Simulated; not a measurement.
# Pd(111): dipole of the cell against applied field, fitted and tested on a withheld row

System: Pd(111), 9 Pd in the cell. Cell as run: a = 2.751, b = 2.751, c = 35.967 Å, angles 90.0, 90.0, 60.0°, 9 atoms. From the study “How Pd(111) screens a field”.

Method: plane-wave DFT, PBE, built-in PAW; screening of a field by a metal slab. The program's warnings: xc potential rough in thin density. The atoms are held at bulk positions with the tabulated experimental lattice constant.

Results; the value marked ? is withheld:

```csv
applied field (V/Å),dipole of the cell (e·Å)
-0.2,-0.1527
-0.1,?
-0.05,-0.0382
0,0.0000
0.05,0.0382
0.1,0.0763
0.2,0.1527
0.4,0.3054
```

Q: Choose a law, fit it, and give the withheld dipole of the cell (applied field = -0.1 V/Å).

**Law.** In a weak field the induced dipole is proportional to the field, so the points should lie on a straight line whose intercept is the permanent dipole. In symbols, p = c0 + c1 F, with dipole of the cell in e·Å.

**Fit.** Least squares on 7 rows: the means are 0.0714286 for F and 0.0545286 for the value; the sums about the means are Sxx = 0.219286 and Sxy = 0.167426. So c1 = Sxy/Sxx = 0.763505 and c0 = 0.0545286 − c1 × 0.0714286 = -7.4919e-6.

```
applied field (V/Å)  computed       fit  computed − fit
               -0.2   -0.1527  -0.15271         0.00001
              -0.05   -0.0382  -0.03818        -0.00002
                  0    0.0000  -0.00001         0.00001
               0.05    0.0382   0.03817         0.00003
                0.1    0.0763   0.07634        -0.00004
                0.2    0.1527   0.15269         0.00001
                0.4    0.3054   0.30539         0.00001
```

The slope, 0.764 e Å²/V, is the response of the cell; times 14.40 eV Å it is a polarisability volume α of 11 Å³. Over the cell's area of 6.552 Å², 4πα/A = 21.1 Å, which in a slab model is d (1 − 1/ε).

**Prediction.** At applied field = -0.1 V/Å the law predicts -0.07636 e·Å. The computed value is -0.0763 e·Å, within one unit of its last digit of the prediction. The row lies between fitted rows, so this is an interpolation. The miss is of the size of the rounding of the printed values.

Measured cost of this study's runs, whether or not they are used above (SCF, PBE, Pd, 9 atoms, k-mesh 24×24×1, cutoff 420 eV): 8 runs, 51 to 61 s each, on 4 threads of Arm Neoverse V2, shared host.

[Logs are printed without paths, hosts, clocks, repeated set-up lines and the standing remarks that a program may print on its own settings, such as how far it seeks lower states.]

[Hosts, paths, dates, database ids (printed as entryN), source tags and the programs' standing remarks are cut or masked in the printed files.]

[Maps of the electrostatic potential energy from the program leave out the sawtooth potential of an applied field or a dipole correction, so their vacuum need not be flat; planar profiles and work functions include it.]
